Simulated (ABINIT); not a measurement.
Computed results, one entry a study.

```
Mg3SiS (Pm-3m): phonons by linear response
1.0
     4.63802    0.00000    0.00000
     0.00000    4.63802    0.00000
     0.00000    0.00000    4.63802
Si S Mg
1 1 3
Direct
  0.00000 0.00000 0.00000
  0.50000 0.50000 0.50000
  0.50000 0.50000 0.00000
  0.50000 0.00000 0.50000
  0.00000 0.50000 0.50000
# method: DFT LDA, scalar-relativistic, plane waves, HGH norm-conserving pseudopotentials
# program: ABINIT 10.8.3
# settings of one run: cutoff 30 Ha, 6×6×6 k-mesh, nonlocal form spherical harmonics, fermi-dirac occupations, smearing width 0.01 Ha, tolvrs 1.00e-10, 2×2×2 q-mesh
# notes: The structure was built from a prototype and need not be the compound’s stable phase. The program’s warnings: Pseudopotential file pspxc: 1, not equal TO input ixc: 7 
 and ASR/=0 not allowed with q/=0 => ASR reset to 0 locally 
. The most unstable solved mode lies at q = (0.5, 0.5, 0.5), on the zone boundary, so the distortion that it points to doubles the cell. These are harmonic frequencies: anharmonic shifts and widths and the lattice’s thermal expansion are left out. The HGH files keep few electrons and have no core correction, which is cheap but rough for Mg. In a metal the frequencies hang on the k mesh and the smearing, most of all near Kohn anomalies.
# space group after relaxation: Pm-3m
# volume per atom: 20.0 Å³
# highest optical zone-centre mode (no LO-TO term): 490.1 cm⁻¹
# lowest optical zone-centre mode: -163.2 cm⁻¹
# q mesh: 2×2×2
# lowest mode on the q mesh (acoustic ones at the zone centre apart): -163.7 cm⁻¹
# imaginary modes on the q mesh: yes
```

Wall times in the study that this comes from, which may hold more runs than are used here (ABINIT, LDA, Mg3SiS, 5 atoms), on shared hosts:

| run | k-mesh | cutoff | q-mesh | hardware | runs | wall time |
| --- | --- | --- | --- | --- | --- | --- |
| single point | 4×4×4 | 30 Ha | – | 4 MPI ranks of Arm Neoverse V1 | 1 | 9.4 s |
| relax cell and atoms | 4×4×4 | 31 Ha | – | 4 MPI ranks of Arm Neoverse V1 | 2 | 12 s to 1.7 min each |
| relax cell and atoms | 6×6×6 | 38 Ha | – | 4 MPI ranks of Arm Neoverse V1 | 1 | 79 s |
| single point | 6×6×6 | 30 Ha | – | 4 MPI ranks of Arm Neoverse V1 | 1 | 16 s |
| zone-centre linear response | 6×6×6 | 30 Ha | – | 4 MPI ranks of Arm Neoverse V1 | 1 | 2 min |
| zone-centre analysis | 6×6×6 | 30 Ha | – | 1 thread of Arm Neoverse V1 | 1 | 0.52 s |
| phonons by linear response | 6×6×6 | 30 Ha | 2×2×2 | 4 MPI ranks of Arm Neoverse V1 | 1 | 33 min |
| phonon dispersion | 6×6×6 | 30 Ha | 2×2×2 | 1 thread of Arm Neoverse V1 | 1 | 0.54 s |
| phonon density of states | 6×6×6 | 30 Ha | 2×2×2 | 1 thread of Arm Neoverse V1 | 1 | 0.97 s |

Each time is that of one step. Some steps read the files of earlier runs, which need not all be listed here.

[Host names and launcher messages were left out of these logs when they were recorded.]

[Logs are printed without paths, hosts, clocks, repeated set-up lines and the standing remarks that a program may print on its own settings, such as how far it seeks lower states.]

[Hosts, paths, dates, database ids (printed as entryN), source tags and the programs' standing remarks are cut or masked in the printed files.]
